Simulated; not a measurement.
# Simulated STM of Fe(110)-(rectangular two-atom cell)-Na surface alloy, part 4 of 5

Wanted: filled- and empty-state images of Fe(110)-(rectangular two-atom cell)-Na surface alloy.

Plane-wave DFT, LDA, built-in PAW (the session's first sound run).

So far, work function, upper face (eV): step 2 (relaxing the slab, LDA) 2.99; step 3 (band densities for the images, LDA) 3.00; step 4 (another functional: hamiltonian.xc = "rpbe") 2.80.

**5. Another functional: hamiltonian.xc = "r2scan"**

This step: plane-wave DFT, r2SCAN, built-in PAW; Tersoff-Hamann images, but for the change named below.

The geometry is kept and the functional is r2SCAN; other changes against the main runs: but for the change named below files and cutoff 420 → 500.

The input, input.yaml:

```yaml
crystal:
  lattice:
    - [4.058792924, 0.0, 0.0]
    - [0.0, 2.87, 0.0]
    - [0.0, 0.0, 23.932189386]
  atoms:
    - { symbol: Fe, position: [0.0, 0.0, 0.3551701795], spin: 2.5 }
    - { symbol: Fe, position: [0.5, 0.5, 0.3551701795], spin: 2.5 }
    - { symbol: Fe, position: [0.0, 0.5, 0.4399679566], spin: 2.5 }
    - { symbol: Fe, position: [0.5, 0.0, 0.4399679566], spin: 2.5 }
    - { symbol: Fe, position: [0.0, 0.0, 0.5150693016], spin: 2.5 }
    - { symbol: Fe, position: [0.5, 0.5, 0.5250684876], spin: 2.5 }
    - { symbol: Fe, position: [0.0, 0.5, 0.584891824], spin: 2.5 }
    - { symbol: Na, position: [0.5, 0.0, 0.6473336568] }
magnetization:
  spin_polarized: true
kpoints:
  mp_grid: { grid: [16, 20, 1] }
hamiltonian:
  xc: r2scan
scf:
  occupations: { method: fermi_dirac, width: 0.05 }
  convergence: { dr2_threshold: 1.0e-09 }
  n_extra_bands: 18
efield:
  axis: 3
  dipole_correction: true
  ramp_position: 0.97
  ramp_width: 0.06
output:
  band_densities: [{ e_range: [-0.4, 0] }, { e_range: [0, 0.4] }]
  write_potential: true
  write_density: true
  volumetric_format: npy
```

The run is started by

```bash
$ dft run input.yaml --threads 4 --pin off --max-ram 12288MiB --backend cpu --events-out ev --progress --plain --runs-dir out
```

Numbers of over 12 decimals in the logs are rounded to 6 here.

Output:

```text
[...]
Crystal: 8 atoms, lattice volume = 278.780 Å³
Basis set: ecut = 500 eV, 7107 PW (Γ), exchange–correlation on 120×96×720 points (64 copies of the dense FFT grid, shifted against one another)
Bands: 79, of which v1, the nominal top of the filled ones, is band 61 counted from 1 (60 counted from 0)
Symmetry: 4 space group operations
k-points: 99 of 320
[...]
Starting moments: Σ|m| = 17.5 μB on 7 of 8 sites
[...]
SCF iter   1: F=—  HF=-32881.431792 eV  |F-HF|=—  |Δ(HF+E_count)|=         —  Δρ=4.60e-2 (↑2.08e-2 ↓4.60e-2)  dr2=2.16e1  dr2_τ=7.48e-2  dr2_m=2.38e0  M=18.351 μB ∫|m|=18.619 μB  β_m=1.00  ethr=3.10e-3  p=-0.000 e·Å  D=-4.53e-8 V/Å  ΔV_dip=0.00 eV  dr2_dipole=1.19e0  V_vac-E_F(+/−)=7.53/7.53 eV  ⟨swp⟩=10.2  Hψ=81141  notcnv=0  defer=70
[...]
SCF iter  26: F=-32885.805450 eV  HF=-32885.805450 eV  |F-HF|=1.02e-10  |Δ(HF+E_count)|=  8.73e-11  Δρ=8.57e-8 (↑3.78e-8 ↓8.57e-8)  dr2=9.40e-11  dr2_τ=2.50e-13  dr2_m=5.34e-12  M=19.025 μB ∫|m|=20.986 μB  ethr=1.00e-12  p=0.123 e·Å  D=7.99e-2 V/Å  ΔV_dip=-1.91 eV  dr2_dipole=1.63e-12  V_vac-E_F(+/−)=2.98/4.89 eV  ⟨swp⟩=4.0  Hψ=40588  notcnv=0
SCF 1 converged in 26 iterations: F = -32885.805450 eV  dr2 = 9.40e-11
[...]
this state was not tested for a lower state beside it, because the mixer in use, unlike msr1, does not test its closes by its own steps (another_mixer; see scf.mixing.algorithm and scf.lower_state_search)
[...]
SCF converged after 26 iterations
[...]
Magnetization: 19.0249 μB (70.0124 up, 50.9876 down)
Absolute magnetization: 20.9916 μB (∫|ρ↑−ρ↓|, with the PAW one-centre terms)
[...]
Per-site moments (μB) at R_I (Å): [(2.979244, 1.025266), (2.956350, 1.025266), (2.706539, 0.948719), (2.795460, 1.025266), (2.479848, 0.908576), (2.958714, 1.024481), (2.677644, 0.908576), (-0.011545, 1.183875)]
Free energy (F): -32885.805450 eV
[...]
Internal energy: -32885.762011 eV  (E = F + TS)
E sigma→0 (E₀):  -32885.783730 eV
Entropy (-TS):   -0.043438 eV (-5.430 meV/atom)
Fermi energy:    3.263687 eV
Dipole field:    D = 0.079911 V/Å  (p = 0.123113 e·Å, saw-weighted, corrected)
Work function:   Φ+ = 2.9762 eV   Φ− = 4.8886 eV
[...]
--- Band table (eV; the first three rows and the last of 198) ---
  k-point 0 ↑: bands = [... 57 lower, 1.1513, 1.2096, 1.3293, 1.3653, 1.3742, 1.4010, 1.8024, 1.9844, ... 14 higher]
  k-point 1 ↑: bands = [... 57 lower, 1.1427, 1.2074, 1.3122, 1.3640, 1.3712, 1.4082, 1.8075, 1.8898, ... 14 higher]
  k-point 2 ↑: bands = [... 57 lower, 1.1168, 1.2068, 1.3053, 1.3530, 1.3588, 1.4184, 1.7843, 1.8305, ... 14 higher]
  k-point 98 ↓: bands = [... 57 lower, 5.5182, 5.5761, 5.5783, 5.5924, 5.7299, 5.8902, 6.0445, 6.0525, ... 14 higher]
--- Band densities, each state counted as filled ---
  window                                       electrons  max residual (eV)  cut levels
  e_range: [-0.4, 0]                 0.690625 + 2.325000             4.3e-6           0
  e_range: [0, 0.4]                  0.418750 + 1.362500             1.5e-5           0
```

Elapsed: 16 min, on 4 threads of Arm Neoverse V1, shared host; peak memory 5.4 GiB; 63 min of CPU time.

This step gave:

```
energy at zero smearing        : -32885.7837 eV
total moment                   : 19.02 μB
site moments                   : 2.979, 2.956, 2.707, 2.795, 2.480, 2.959, 2.678, -0.01154 μB
work function, upper face      : 2.976 eV
work function, lower face      : 4.889 eV
dipole along the normal        : 0.1231 e·Å
decay constant at -0.4 V       : 0.9393 Å⁻¹
decay constant at +0.4 V       : 0.9250 Å⁻¹
step between the vacuum levels : -1.912 eV
```

Tip height over the top atom over a1 and a2. Constant current at the density 7.863e-04 e/Å^3, sample bias -0.4 V.

Ten even steps from '_' (2.470 Å) to '@' (2.517 Å):
```
@@@@@@@@%%%%##**++==--::..__________..::--==++**##%%%%@@@@@@
@@@@@@@@%%%%##**++==--::..__________..::--==++**##%%%%@@@@@@
@@@@@@@@%%%%##**++==--::....______....::--==++**##%%%%@@@@@@
@@@@@@@@%%%%##**++++==--::..........::--==++++**##%%%%@@@@@@
@@@@@@@@%%%%####**++==--::::......::::--==++**####%%%%@@@@@@
@@@@@@%%%%%%####**++====--::::::::::--====++**####%%%%%%@@@@
@@@@@@%%%%%%####**++++==------::------==++++**####%%%%%%@@@@
@@@@%%%%%%%%####****++====----------====++****####%%%%%%%%@@
%%%%%%%%%%%%####****++++==============++++****####%%%%%%%%%%
%%%%%%%%%%%%######**++++++==========++++++**######%%%%%%%%%%
%%%%%%%%%%%%######****++++==========++++****######%%%%%%%%%%
%%%%%%%%%%%%######****++++==========++++****######%%%%%%%%%%
%%%%%%%%%%%%######****++++==========++++****######%%%%%%%%%%
%%%%%%%%%%%%######**++++++==========++++++**######%%%%%%%%%%
%%%%%%%%%%%%####****++++==============++++****####%%%%%%%%%%
@@@@%%%%%%%%####****++====----------====++****####%%%%%%%%@@
@@@@@@%%%%%%####**++++==------::------==++++**####%%%%%%@@@@
@@@@@@%%%%%%####**++====--::::::::::--====++**####%%%%%%@@@@
@@@@@@@@%%%%####**++==--::::......::::--==++**####%%%%@@@@@@
@@@@@@@@%%%%##**++++==--::..........::--==++++**##%%%%@@@@@@
@@@@@@@@%%%%##**++==--::....______....::--==++**##%%%%@@@@@@
@@@@@@@@%%%%##**++==--::..__________..::--==++**##%%%%@@@@@@
@@@@@@@@%%%%##**++==--::..__________..::--==++**##%%%%@@@@@@
@@@@@@@@%%%%##**++==--::..__________..::--==++**##%%%%@@@@@@
```
Columns: a1 from 0 to 0.967; rows upwards: a2 from 0 to 0.958.

Tip height over the top atom over a1 and a2. Constant current at the density 5.981e-04 e/Å^3, sample bias -0.4 V, tip polarisation 0.4 along the up spin.

Values in Å, 12 rows by 16 columns, each cell a mean:
```
2.515 2.514 2.510 2.504 2.496 2.487 2.478 2.472 2.471 2.475 2.482 2.491 2.500 2.507 2.512 2.515
2.515 2.514 2.510 2.505 2.498 2.489 2.481 2.476 2.474 2.478 2.485 2.493 2.501 2.507 2.512 2.515
2.515 2.514 2.511 2.506 2.500 2.492 2.486 2.481 2.480 2.483 2.489 2.496 2.503 2.508 2.512 2.515
2.514 2.514 2.511 2.507 2.502 2.496 2.490 2.486 2.485 2.488 2.493 2.499 2.504 2.509 2.512 2.514
2.514 2.514 2.511 2.508 2.504 2.498 2.493 2.490 2.489 2.492 2.496 2.501 2.506 2.510 2.512 2.514
2.514 2.513 2.511 2.508 2.504 2.500 2.495 2.492 2.491 2.493 2.497 2.502 2.506 2.510 2.513 2.514
2.514 2.513 2.511 2.508 2.504 2.499 2.494 2.491 2.490 2.493 2.496 2.501 2.506 2.510 2.513 2.514
2.514 2.514 2.511 2.507 2.503 2.497 2.492 2.488 2.487 2.490 2.494 2.500 2.505 2.509 2.512 2.514
2.515 2.514 2.511 2.506 2.501 2.494 2.488 2.483 2.483 2.485 2.491 2.497 2.503 2.508 2.512 2.514
2.515 2.514 2.510 2.505 2.499 2.491 2.483 2.478 2.477 2.480 2.487 2.494 2.502 2.508 2.512 2.515
2.515 2.514 2.510 2.505 2.497 2.488 2.479 2.474 2.472 2.476 2.483 2.492 2.501 2.507 2.512 2.515
2.516 2.514 2.510 2.504 2.496 2.486 2.478 2.472 2.470 2.474 2.481 2.491 2.500 2.507 2.512 2.515
```
Columns: a1 from 0 to 0.967; rows upwards: a2 from 0 to 0.958.

Tip height over the top atom over a1 and a2. Constant current at the density 5.113e-04 e/Å^3, sample bias +0.4 V.

Ten even steps from '_' (2.40 Å) to '@' (2.56 Å):
```
@@@@@@@@%%%%##**++==--::..__________..::--==++**##%%%%@@@@@@
@@@@@@@@%%%%##**++==--::..__________..::--==++**##%%%%@@@@@@
@@@@@@@@%%%%##**++==--::..__________..::--==++**##%%%%@@@@@@
@@@@@@@@%%%%##**++==--::....______....::--==++**##%%%%@@@@@@
@@@@@@@@%%%%##**++==--::::..______..::::--==++**##%%%%@@@@@@
@@@@@@@@%%%%##**++==----::..........::----==++**##%%%%@@@@@@
@@@@@@@@%%%%##**++====--::..........::--====++**##%%%%@@@@@@
@@@@@@@@%%%%##**++++==--::::......::::--==++++**##%%%%@@@@@@
@@@@@@@@%%%%##****++==--::::......::::--==++****##%%%%@@@@@@
@@@@@@@@%%%%##****++==--::::::..::::::--==++****##%%%%@@@@@@
@@@@@@@@%%%%##****++==----::::::::::----==++****##%%%%@@@@@@
@@@@@@@@%%%%##****++==----::::::::::----==++****##%%%%@@@@@@
@@@@@@@@%%%%##****++==----::::::::::----==++****##%%%%@@@@@@
@@@@@@@@%%%%##****++==--::::::..::::::--==++****##%%%%@@@@@@
@@@@@@@@%%%%##****++==--::::......::::--==++****##%%%%@@@@@@
@@@@@@@@%%%%##**++++==--::::......::::--==++++**##%%%%@@@@@@
@@@@@@@@%%%%##**++====--::..........::--====++**##%%%%@@@@@@
@@@@@@@@%%%%##**++==----::..........::----==++**##%%%%@@@@@@
@@@@@@@@%%%%##**++==--::::..______..::::--==++**##%%%%@@@@@@
@@@@@@@@%%%%##**++==--::....______....::--==++**##%%%%@@@@@@
@@@@@@@@%%%%##**++==--::..__________..::--==++**##%%%%@@@@@@
@@@@@@@@%%%%##**++==--::..__________..::--==++**##%%%%@@@@@@
@@@@@@@@%%%%##**++==--::..__________..::--==++**##%%%%@@@@@@
@@@@@@@@%%%%##**++==--::..__________..::--==++**##%%%%@@@@@@
```
Columns: a1 from 0 to 0.967; rows upwards: a2 from 0 to 0.958.

Tip height over the top atom over a1 and a2. Constant current at the density 5.093e-04 e/Å^3, sample bias +0.4 V, tip polarisation 0.4 along the up spin.

Values in Å, 12 rows by 16 columns, each cell a mean:
```
2.534 2.530 2.521 2.509 2.492 2.474 2.457 2.446 2.443 2.450 2.465 2.483 2.500 2.515 2.526 2.532
2.534 2.530 2.522 2.510 2.494 2.477 2.461 2.450 2.448 2.455 2.468 2.485 2.502 2.516 2.527 2.533
2.535 2.531 2.524 2.512 2.498 2.482 2.467 2.457 2.454 2.461 2.473 2.489 2.505 2.518 2.528 2.534
2.536 2.532 2.525 2.515 2.501 2.487 2.473 2.464 2.462 2.467 2.479 2.493 2.508 2.520 2.529 2.535
2.537 2.533 2.527 2.516 2.504 2.490 2.477 2.469 2.467 2.472 2.483 2.496 2.510 2.522 2.530 2.535
2.537 2.534 2.527 2.517 2.505 2.491 2.480 2.471 2.469 2.475 2.485 2.498 2.511 2.522 2.531 2.536
2.537 2.534 2.527 2.517 2.504 2.491 2.479 2.471 2.469 2.474 2.484 2.497 2.510 2.522 2.531 2.536
2.536 2.533 2.526 2.516 2.503 2.489 2.475 2.467 2.465 2.470 2.481 2.495 2.509 2.521 2.530 2.535
2.535 2.532 2.524 2.514 2.500 2.484 2.470 2.461 2.458 2.464 2.476 2.491 2.506 2.519 2.528 2.534
2.535 2.531 2.523 2.511 2.496 2.480 2.464 2.453 2.451 2.458 2.471 2.487 2.503 2.517 2.527 2.533
2.534 2.530 2.522 2.509 2.493 2.475 2.459 2.448 2.445 2.452 2.466 2.484 2.501 2.515 2.526 2.532
2.534 2.530 2.521 2.508 2.492 2.474 2.457 2.445 2.442 2.450 2.464 2.482 2.500 2.515 2.525 2.532
```
Columns: a1 from 0 to 0.967; rows upwards: a2 from 0 to 0.958.

Site moment by atom:

| atom | site moment (μB) |
| --- | --- |
| Fe1 | 2.98 |
| Fe2 | 2.96 |
| Fe3 | 2.71 |
| Fe4 | 2.80 |
| Fe5 | 2.48 |
| Fe6 | 2.96 |
| Fe7 | 2.68 |
| Na8 | -0.01 |

The work function comes to 2.98 eV, -0.02 eV from the first level.

**6. Varying the input**

This step: plane-wave DFT, LDA, built-in PAW; Tersoff-Hamann images.

A run with a changed input: it repeats the earlier run that gave the images with kpoints.mp_grid.grid from [16, 20, 1] to [4, 5, 1]; its output block differs too.

input.yaml, as its differences from that of step 5:

```diff
@@ -17,5 +17,5 @@
 kpoints:
-  mp_grid: { grid: [16, 20, 1] }
+  mp_grid: { grid: [4, 5, 1] }
 hamiltonian:
-  xc: r2scan
+  xc: lda
 scf:
```

Output:

```text
[...]
Crystal: 8 atoms, lattice volume = 278.780 Å³
Basis set: ecut = 420 eV, 5463 PW (Γ)
Bands: 79, of which v1, the nominal top of the filled ones, is band 61 counted from 1 (60 counted from 0)
Symmetry: 4 space group operations
k-points: 9 of 20
[...]
Starting moments: Σ|m| = 17.5 μB on 7 of 8 sites
[...]
SCF iter   1: F=—  HF=-32400.152880 eV  |F-HF|=—  |Δ(HF+E_count)|=         —  Δρ=3.77e-2 (↑3.34e-2 ↓3.77e-2)  dr2=2.36e1  dr2_m=1.64e0  M=15.982 μB ∫|m|=16.074 μB  β_m=1.00  ethr=3.10e-3  p=-0.000 e·Å  D=-2.46e-6 V/Å  ΔV_dip=0.00 eV  dr2_dipole=1.28e0  V_vac-E_F(+/−)=7.70/7.70 eV  ⟨swp⟩=9.5  Hψ=7104  notcnv=0  defer=6
[...]
SCF iter  19: F=-32401.157766 eV  HF=-32401.157766 eV  |F-HF|=1.02e-10  |Δ(HF+E_count)|=  5.09e-11  Δρ=2.10e-8 (↑2.10e-8 ↓1.66e-8)  dr2=6.43e-12  dr2_m=3.73e-13  M=17.292 μB ∫|m|=17.663 μB  ethr=1.00e-12  p=0.140 e·Å  D=9.11e-2 V/Å  ΔV_dip=-2.18 eV  dr2_dipole=1.91e-13  V_vac-E_F(+/−)=2.98/5.16 eV  ⟨swp⟩=1.2  Hψ=2982  notcnv=0
SCF 1 converged in 19 iterations: F = -32401.157766 eV  dr2 = 6.43e-12
[...]
SCF converged after 19 iterations
[...]
Magnetization: 17.2920 μB (69.1460 up, 51.8540 down)
Absolute magnetization: 17.6636 μB (∫|ρ↑−ρ↓|, with the PAW one-centre terms)
[...]
Per-site moments (μB) at R_I (Å): [(2.651235, 1.025266), (2.650242, 1.025266), (2.255700, 0.948719), (2.434270, 1.025266), (1.884381, 0.908576), (2.603570, 1.024481), (2.344916, 0.908576), (0.00324531, 1.183875)]
Free energy (F): -32401.157766 eV
[...]
Internal energy: -32401.082496 eV  (E = F + TS)
E sigma→0 (E₀):  -32401.120131 eV
Entropy (-TS):   -0.075270 eV (-9.409 meV/atom)
Fermi energy:    3.002690 eV
Dipole field:    D = 0.091115 V/Å  (p = 0.140375 e·Å, saw-weighted, corrected)
Work function:   Φ+ = 2.9762 eV   Φ− = 5.1568 eV
[...]
--- Band table (eV; the first three rows and the last of 18) ---
  k-point 0 ↑: bands = [... 57 lower, 1.8106, 1.9498, 1.9603, 1.9672, 1.9860, 2.0864, 2.2512, 2.5291, ... 14 higher]
  k-point 1 ↑: bands = [... 57 lower, 1.7780, 1.9001, 1.9249, 1.9641, 2.0153, 2.0832, 2.2756, 2.3016, ... 14 higher]
  k-point 2 ↑: bands = [... 57 lower, 1.6091, 1.8908, 1.9411, 2.0242, 2.0484, 2.1145, 2.2674, 2.3252, ... 14 higher]
  k-point 8 ↓: bands = [... 57 lower, 4.3004, 4.3231, 4.4525, 4.4647, 4.5827, 4.6522, 4.7578, 4.8425, ... 14 higher]
--- Band densities, each state counted as filled ---
  window                                       electrons  max residual (eV)  cut levels
  e_range: [-0.4, 0]                 2.500000 + 2.400000             2.3e-6           0
  e_range: [0, 0.4]                  0.650000 + 1.900000             4.4e-6           0
```

Wall time 40 s (4 threads); peak memory 0.96 GiB; 2.4 min of CPU time.

| quantity | this run | earlier run | difference |
| --- | --- | --- | --- |
| work function, upper face (eV) | 2.976 | 2.996 | -0.020 |
| work function, lower face (eV) | 5.157 | 5.066 | 0.091 |
| dipole along the normal (e·Å) | 0.1404 | 0.1332 | 0.0071 |
| total moment (μB) | 17.29 | 16.75 | 0.54 |
| decay constant at -0.4 V (Å⁻¹) | 0.9361 | 0.9069 | 0.029 |
| corrugation at -0.4 V, setpoint from 2.5 Å (Å) | 0.01167 | 0.03779 | -0.026 |
| corrugation at -0.4 V, setpoint from 2.5 Å, polarised tip (Å) | 0.01371 | 0.02877 | -0.015 |
| decay constant at +0.4 V (Å⁻¹) | 0.8561 | 0.8786 | -0.022 |
| corrugation at +0.4 V, setpoint from 2.5 Å (Å) | 0.05405 | 0.02211 | 0.032 |

What moves beyond 0.01 in its unit (for the dipole 0.5 % and 5e-5 e·Å, for corrugations under 0.1 Å a tenth of their size): total moment (+0.54 μB), dipole along the normal (+0.00713 e·Å), corrugation at +0.4 V, setpoint from 2.5 Å (+0.0319 Å), work function, lower face (+0.0908 eV) and corrugation at -0.4 V, setpoint from 2.5 Å (-0.0261 Å), among others.

The change shows in the results, which are not taken further.

[end of part 4 of 5]

[Logs are printed without paths, hosts, clocks, repeated set-up lines and the standing remarks that a program may print on its own settings, such as how far it seeks lower states.]

[Hosts, paths, dates, database ids (printed as entryN), source tags and the programs' standing remarks are cut or masked in the printed files.]
